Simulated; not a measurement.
# Nb2CS2 MXene monolayer in a perpendicular field

Aim: how the Nb2CS2 MXene monolayer screens a field along its normal, and what the field does to its bands. A positive field points along +c.

Main program and level: unnamed code; plane-wave DFT, PBE-D3(BJ), built-in PAW.

Most raw output is cut from this account.

### 1. The structure

The cell holds 5 atoms: 2 S, 2 Nb and 1 C. Its edges and angles: a = 3.151 Å, b = 3.151 Å, c = 42.992 Å, α = 90.0°, β = 90.0°, γ = 120.0°. Vacuum lies along c.

### 2. Relaxing the slab

The starting cell is a guess, so the in-plane lattice and the atoms are relaxed first, with the slab cut off from its images along the normal.

File input.yaml:

```yaml
crystal:
  lattice:
    - [3.150576, 0.0, 0.0]
    - [-1.575288, 2.7284788526, 0.0]
    - [0.0, 0.0, 42.991671838]
  atoms:
    - { symbol: S, position: [0.3333333333, 0.6666666667, 0.4303159009] }
    - { symbol: Nb, position: [0.6666666667, 0.3333333333, 0.4710843217] }
    - { symbol: C, position: [0.0, 0.0, 0.5] }
    - { symbol: Nb, position: [0.3333333333, 0.6666666667, 0.5289156783] }
    - { symbol: S, position: [0.6666666667, 0.3333333333, 0.5696840991] }
  periodic: [true, true, false]
kpoints:
  mp_grid: { grid: [12, 12, 1] }
hamiltonian:
  xc: pbe
  dispersion: d3bj
scf:
  occupations: { method: fermi_dirac, width: 0.05 }
  convergence: { dr2_threshold: 1.0e-09 }
relax:
  f_tol: 0.004
  max_steps: 90
  cell: {}
output:
  write_potential: true
  write_density: true
  volumetric_format: npy
```

Command:

```console
dft run input.yaml --threads 2 --pin off --max-ram 3072MiB --backend cpu --events-out ev --progress --plain --runs-dir out
```

Elapsed: 21 s, on 2 threads of AMD EPYC 9R45, shared host; peak memory 0.75 GiB; 39 s of CPU time.

Step by step:

```
step  energy less that of the first step (eV)  largest force component (eV/Å)  volume (Å³)
   1                                   0.0000                          0.9338       369.57
   2                                  -0.2069                          0.4350       390.81
   3                                  -0.2311                          0.0840       393.32
   4                                  -0.2314                          0.0108       393.32
   5                                  -0.2314                          0.0013       393.35
  6*                                  -0.2347                          0.0017       393.35
   7                                  -0.2346                          0.0004       393.48
  8*                                  -0.2347                          0.0004       393.48
```

Relaxation steps marked * repeat the geometry before them on a plane-wave basis chosen anew for their cell, so energy and pressure can jump there.

Forces are held to the 12 operations that the run works with; a distortion that breaks them can't arise in this run.

| cell as run | before | after | change |
| --- | --- | --- | --- |
| a (Å) | 3.151 | 3.251 | +3.2 % |
| b (Å) | 3.151 | 3.251 | +3.2 % |

The atoms that moved most (Å, along periodic axes as changes of fractional coordinates times the final cell, across vacuum about the mean position):

| atom | dx | dy | dz | length |
| --- | --- | --- | --- | --- |
| S5 | 0.000 | 0.000 | -0.164 | 0.164 |
| S1 | 0.000 | 0.000 | 0.164 | 0.164 |
| Nb4 | 0.000 | 0.000 | -0.052 | 0.052 |
| Nb2 | 0.000 | 0.000 | 0.052 | 0.052 |

The relaxed structure:

```xyz
5
Lattice="3.2509 0.0000 0.0000 -1.6255 2.8154 0.0000 0.0000 0.0000 42.9917" Properties=species:S:1:pos:R:3
S     0.0000    1.8769   18.6642
Nb    1.6255    0.9385   20.3049
C     0.0000    0.0000   21.4958
Nb    0.0000    1.8769   22.6867
S     1.6255    0.9385   24.3275
```

This step gave:

```yaml
energy_at_zero_smearing: -11166.0181 eV
```

The lattice constant a goes from 3.151 to 3.251 Å.

### 3. Atoms held, field 0

A sawtooth potential applies the field, turning back in the middle of the vacuum. With the dipole correction the typed value is the field outside the slab. The induced dipole is small, so the SCF threshold is tight.

The cell differs from the one that the last finished run ended in (c 42.992 → 23.663 Å).

File input.yaml:

```yaml
crystal:
  lattice:
    - [3.2509117664, 0.0, 0.0]
    - [-1.6254558832, 2.8153721751, 0.0]
    - [0.0, 0.0, 23.6633650378]
  atoms:
    - { symbol: S, position: [0.3333333333, 0.6666666667, 0.3803347489] }
    - { symbol: Nb, position: [0.6666666667, 0.3333333333, 0.4496731034] }
    - { symbol: C, position: [0.0, 0.0, 0.5] }
    - { symbol: Nb, position: [0.3333333333, 0.6666666667, 0.5503268966] }
    - { symbol: S, position: [0.6666666667, 0.3333333333, 0.6196652511] }
kpoints:
  mp_grid: { grid: [18, 18, 1] }
  band_path:
    path: [[0, 0, 0], [0.5, 0, 0], [0.33333333, 0.33333333, 0], [0, 0, 0]]
    npoints: 16
hamiltonian:
  xc: pbe
  dispersion: d3bj
scf:
  occupations: { method: fermi_dirac, width: 0.02585 }
  convergence: { dr2_threshold: 1.0e-10 }
efield:
  axis: 3
  dipole_correction: true
  ramp_position: 0.97
  ramp_width: 0.06
  amplitude: 0
output:
  dos: { projected: true, e_range: [-6, 5] }
  write_potential: true
  write_density: true
  volumetric_format: npy
  elf: true
```

Wall time 6.6 s (2 threads); peak memory 0.62 GiB.

Numbers from this step:

* energy at zero smearing: -11166.0336 eV
* work function, upper face: 5.635 eV
* dipole along the normal: 1.17e-7 e·Å

Running mean over a fixed 2.5 Å (it still follows the layers) of the planar mean; the ramp of the sawtooth is left out. The electron's electrostatic potential energy less the Fermi level by z:

z (Å), electron's electrostatic potential energy less the Fermi level (eV) and a bar from the least value:
```
      3.0        5.6 ##############################
      3.5        5.6 ##############################
      4.0        5.6 ##############################
      4.5        5.6 ##############################
      5.0        5.6 ##############################
      5.5        5.6 ##############################
      6.0        5.6 ##############################
      6.5        5.5 ##############################
      7.0        5.0 #############################
      7.5        3.3 ##########################
      8.0        0.8 ######################
      8.5       -1.6 ##################
      9.0       -4.5 ##############
      9.5       -8.6 #######
     10.0      -11.1 ###
     10.5      -11.6 ##
     11.0      -12.2 #
     11.5      -13.0 
     12.0      -13.1 
     12.5      -12.5 #
     13.0      -11.8 ##
     13.5      -11.3 ###
     14.0       -9.8 #####
     14.5       -5.8 ############
     15.0       -2.3 #################
     15.5        0.0 #####################
     16.0        2.5 #########################
     16.5        4.6 ############################
     17.0        5.4 ##############################
     17.5        5.6 ##############################
     18.0        5.6 ##############################
     18.5        5.6 ##############################
     19.0        5.6 ##############################
     19.5        5.6 ##############################
     20.0        5.6 ##############################
     20.5        5.6 ##############################
```

The density of states has structure finer than the step of the table below, so its rows give means over 0.2 eV, whole bins alone (the curve runs from -6 to 1.91 eV). Peaks (eV: height): -5.17: 9.23, -5.12: 8.87, -4.57: 13.8, -4.37: 10.2, -4.29: 12.2, -3.74: 8.38, -1.95: 8.84.

Table of density of states by energy, zero at the Fermi level; means over each step:

energy (eV), density of states (states/eV a cell) and a bar:
```
     -5.8        1.7 ####
     -5.6        2.8 ########
     -5.4        1.5 ###
     -5.2        3.6 ############
     -5.0        3.8 #############
     -4.8        2.5 #######
     -4.6        4.7 ################
     -4.4        8.1 ##############################
     -4.2        5.6 ####################
     -4.0        5.5 ####################
     -3.8        3.9 #############
     -3.6        4.0 #############
     -3.4        3.0 #########
     -3.2        3.3 ###########
     -3.0        3.9 #############
     -2.8        3.6 ############
     -2.6        3.7 ############
     -2.4        4.4 ###############
     -2.2        5.8 #####################
     -2.0        5.2 ##################
     -1.8        2.5 #######
     -1.6        1.5 ###
     -1.4        1.3 ###
     -1.2        2.4 #######
     -1.0        1.8 ####
     -0.8        1.6 ####
     -0.6        1.9 #####
     -0.4        1.3 ###
     -0.2        0.7 
      0.0        1.1 ##
      0.2        1.8 #####
      0.4        2.0 #####
      0.6        1.4 ###
      0.8        1.4 ###
      1.0        1.6 ####
      1.2        1.5 ###
      1.4        2.1 ######
      1.6        3.9 #############
      1.8        4.4 ###############
```

Projected DOS per atom over height of the atomic layer and energy from the Fermi level. Layers: S Nb C Nb S from below.

Ten even steps from '0' (0.09 states/eV) to '9' (2.21 states/eV), each cell a mean:
```
06160
03030
02020
01010
12021
00000
01010
11011
21012
10001
42024
73137
52025
42024
32023
33133
23532
57975
12221
33333
01210
01210
```
Columns: height of the atomic layer (Å) from 9 to 14.7 (not evenly spaced); rows upwards: energy from the Fermi level (eV) from -5.96 to 1.87.

Electronic bands along the path, in eV, zero at the Fermi level:

| point | band 18 | band 19 | band 20 | band 21 | band 22 | band 23 | band 24 | band 25 |
| --- | --- | --- | --- | --- | --- | --- | --- | --- |
| Γ | -1.95 | -0.70 | -0.70 | -0.19 | 0.06 | 0.06 | 1.50 | 1.50 |
| halfway | -2.18 | -1.85 | -1.45 | -1.39 | 0.79 | 1.12 | 1.72 | 2.45 |
| M | -2.25 | -2.20 | -2.02 | -1.18 | 1.49 | 2.08 | 2.69 | 2.88 |
| halfway | -3.03 | -2.74 | -2.45 | -0.57 | 1.64 | 1.94 | 2.20 | 2.99 |
| K | -3.38 | -3.18 | -3.18 | 0.82 | 0.98 | 0.98 | 2.63 | 2.63 |
| halfway | -2.75 | -2.05 | -2.02 | -0.35 | -0.16 | 1.80 | 2.17 | 2.53 |
| Γ | -1.95 | -0.70 | -0.70 | -0.19 | 0.06 | 0.06 | 1.50 | 1.50 |

ELF in the ca plane at fractional y = 0.333, with atoms of Nb and S within 0.2 Å of it. It is the smooth field of the valence electrons, not physical close to the nuclei.

Values, 5 rows by 16 columns, each cell a mean:
```
0.00 0.00 0.00 0.00 0.07 0.32 0.33 0.59 0.33 0.24 0.43 0.75 0.83 0.37 0.02 0.00
0.00 0.00 0.00 0.00 0.01 0.08 0.29 0.53 0.43 0.22 0.57 0.30 0.89 0.55 0.05 0.00
0.00 0.00 0.00 0.00 0.07 0.32 0.33 0.61 0.33 0.23 0.44 0.74 0.84 0.38 0.02 0.00
0.00 0.00 0.00 0.02 0.33 0.71 0.61 0.22 0.51 0.29 0.23 0.44 0.29 0.05 0.00 0.00
0.00 0.00 0.00 0.02 0.34 0.73 0.63 0.22 0.52 0.29 0.21 0.42 0.26 0.04 0.00 0.00
```
Columns run along c (16.0 Å, from fractional 0.14 to 0.81 of the cell), rows up along a (3.3 Å). Atoms in or near the plane, at fractional coordinates: Nb at (0.45, 0.67), S at (0.62, 0.67).

Valence density in the ca plane at fractional y = 0.333, with atoms of Nb and S within 0.2 Å of it. It is the smooth field of the valence electrons, not physical close to the nuclei.

Values in e/Å³, 5 rows by 16 columns, each cell a mean:
```
0.0 0.0 0.0 0.0 0.0 0.1 0.4 2.4 0.7 0.2 0.4 0.9 0.4 0.0 0.0 0.0
0.0 0.0 0.0 0.0 0.0 0.1 0.7 4.8 1.5 0.2 0.5 0.7 0.7 0.0 0.0 0.0
0.0 0.0 0.0 0.0 0.0 0.1 0.4 2.5 0.8 0.2 0.4 0.9 0.4 0.0 0.0 0.0
0.0 0.0 0.0 0.0 0.0 0.3 0.4 0.3 0.4 0.5 0.4 0.3 0.1 0.0 0.0 0.0
0.0 0.0 0.0 0.0 0.0 0.3 0.4 0.3 0.4 0.5 0.4 0.2 0.1 0.0 0.0 0.0
```
Columns run along c (16.0 Å, from fractional 0.14 to 0.81 of the cell), rows up along a (3.3 Å). Atoms in or near the plane, at fractional coordinates: Nb at (0.45, 0.67), S at (0.62, 0.67).

Electrostatic potential energy in the ca plane at fractional y = 0.333, with atoms of Nb and S within 0.2 Å of it. With pseudopotentials it is smooth inside the atoms' cores, unlike the true potential.

Ten even steps from '0' (-44 eV) to '9' (7 eV), each cell a mean:
```
99999999999999999999987422578888886557999999
99999999999999999999984000168888862113899999
99999999999999999999972000058999861222799999
99999999999999999999984000268888873114899999
99999999999999999999887433688887887567999999
99999999999999999998888877888766688899999999
99999999999999999987788888888755678999999999
99999999999999999998888877888766788899999999
```
Columns run along c (16.0 Å, from fractional 0.08 to 0.75 of the cell; values clipped at the 3rd and 97th percentile), rows up along a (3.3 Å). Atoms in or near the plane, at fractional coordinates: Nb at (0.45, 0.67), S at (0.62, 0.67).

The work function of the upper face is 5.64 eV.

### 4. Atoms held, field 0.1 V/Å

input.yaml, as its differences from that of step 3:

```diff
@@ -27,5 +27,4 @@
   ramp_width: 0.06
-  amplitude: 0
+  amplitude: 0.1
 output:
-  dos: { projected: true, e_range: [-6, 5] }
   write_potential: true
@@ -33,2 +32 @@
   volumetric_format: npy
-  elf: true
```

It took 7.4 s on 2 threads; peak memory 0.57 GiB.

The dipole is 0.0382 e·Å.

### 5. Atoms held, field -0.1 V/Å

input.yaml, as its differences from that of step 4:

```diff
@@ -27,3 +27,3 @@
   ramp_width: 0.06
-  amplitude: 0.1
+  amplitude: -0.1
 output:
```

Run time: 7.7 s. Hardware: 2 threads; peak memory 0.59 GiB; 15 s of CPU time.

The dipole is -0.0382 e·Å.

### 6. Response, atoms held

This step: plane-wave DFT, PBE-D3(BJ), built-in PAW; response to a field along the normal, atoms held.

The dipoles give the slope, and the difference of two potentials shows where the field is screened.

Numbers from this step:

```yaml
equivalent_conductor_thickness_p_eps_0ae: 7.553 Å
distance_between_the_outer_atoms: 5.663 Å
```

Table of dipole of the cell by applied field:

```csv
applied field (V/Å),dipole of the cell (e·Å)
-0.1000,-0.0382
0.0000,1.2e-7
0.1000,0.0382
```

Local field over the applied field, running mean. From the potentials at -0.1 and 0.1 V/Å; running mean over 2.5 Å. Table of local field over applied field by z:

```csv
z (Å),local field over applied field
4.14,1.000
4.58,0.999
5.03,0.997
5.32,0.994
5.77,0.985
6.21,0.961
6.66,0.906
7.10,0.805
7.39,0.713
7.84,0.559
8.28,0.398
8.73,0.246
9.17,0.132
9.61,0.0674
9.91,0.0461
10.35,0.0312
10.80,0.0289
11.24,0.0322
11.68,0.0304
11.98,0.0304
12.42,0.0322
12.87,0.0289
13.31,0.0312
13.75,0.0461
14.05,0.0674
14.49,0.132
14.94,0.246
15.38,0.398
15.82,0.559
16.27,0.713
16.56,0.805
17.01,0.906
17.45,0.961
17.90,0.985
18.34,0.994
18.63,0.997
19.08,0.999
19.52,1.000
```

Electrons, planar mean, per unit field. The induced electron density by z:

z (Å), induced electron density (e/Å³ per V/Å) and a bar from the least value:
```
      4.5    0.00000 ###############
      5.0    0.00001 ###############
      5.5    0.00003 ###############
      6.0    0.00011 ###############
      6.5    0.00033 ################
      7.0    0.00093 ###################
      7.5    0.00225 ########################
      8.0    0.00368 ##############################
      8.5    0.00231 ########################
      9.0    0.00094 ###################
      9.5    0.00050 #################
     10.0   -0.00060 ############
     10.5    0.00017 ################
     11.0    0.00008 ###############
     11.5    0.00012 ###############
     12.0   -0.00007 ###############
     12.5   -0.00002 ###############
     13.0   -0.00044 #############
     13.5    0.00060 #################
     14.0   -0.00003 ###############
     14.5   -0.00102 ###########
     15.0   -0.00150 #########
     15.5   -0.00363 
     16.0   -0.00281 ###
     16.5   -0.00127 ##########
     17.0   -0.00047 #############
     17.5   -0.00016 ##############
     18.0   -0.00005 ###############
     18.5   -0.00002 ###############
     19.0    0.00000 ###############
     19.5    0.00000 ###############
```

By hand: between -0.1 and 0.1 V/Å the dipole changes by 0.07640 e·Å, a slope of 0.3820 e·Å²/V. A perfect conductor of thickness t has p = ε₀AEt, so t = 180.95 × 0.3820 / 9.153 = 7.55 Å (e/ε₀ = 180.95 V·Å, A in Å²).

The induced dipole is that of a conductor 7.55 Å thick.

### 7. Results

```json
{"gap without field": "none", "work function, upper face": "5.64 eV", "equivalent conductor thickness, atoms held": "7.55 Å"}
```

**Reading.** The induced dipole equals that of a perfect conductor 7.55 Å thick, while the outer atoms lie 5.66 Å apart. There is no gap over 0.03 eV, with or without the field. The main runs have no spin polarisation; a magnetic state could lie lower and would change these results. Spin-orbit coupling is left out. The MXene's terminations sit over the metal atoms of its far layer; the site over carbon or nitrogen, which some compounds prefer, was not run.

[Logs are printed without paths, hosts, clocks, repeated set-up lines and the standing remarks that a program may print on its own settings, such as how far it seeks lower states.]

[Hosts, paths, dates, database ids (printed as entryN), source tags and the programs' standing remarks are cut or masked in the printed files.]

[Maps of the electrostatic potential energy from the program leave out the sawtooth potential of an applied field or a dipole correction, so their vacuum need not be flat; planar profiles and work functions include it.]

[The density of states shown here was stored with 400 of the rows of the run's finer table, so its peaks can read low, often by over a quarter, or be missed, and its means over a window can be off by a tenth or more.]
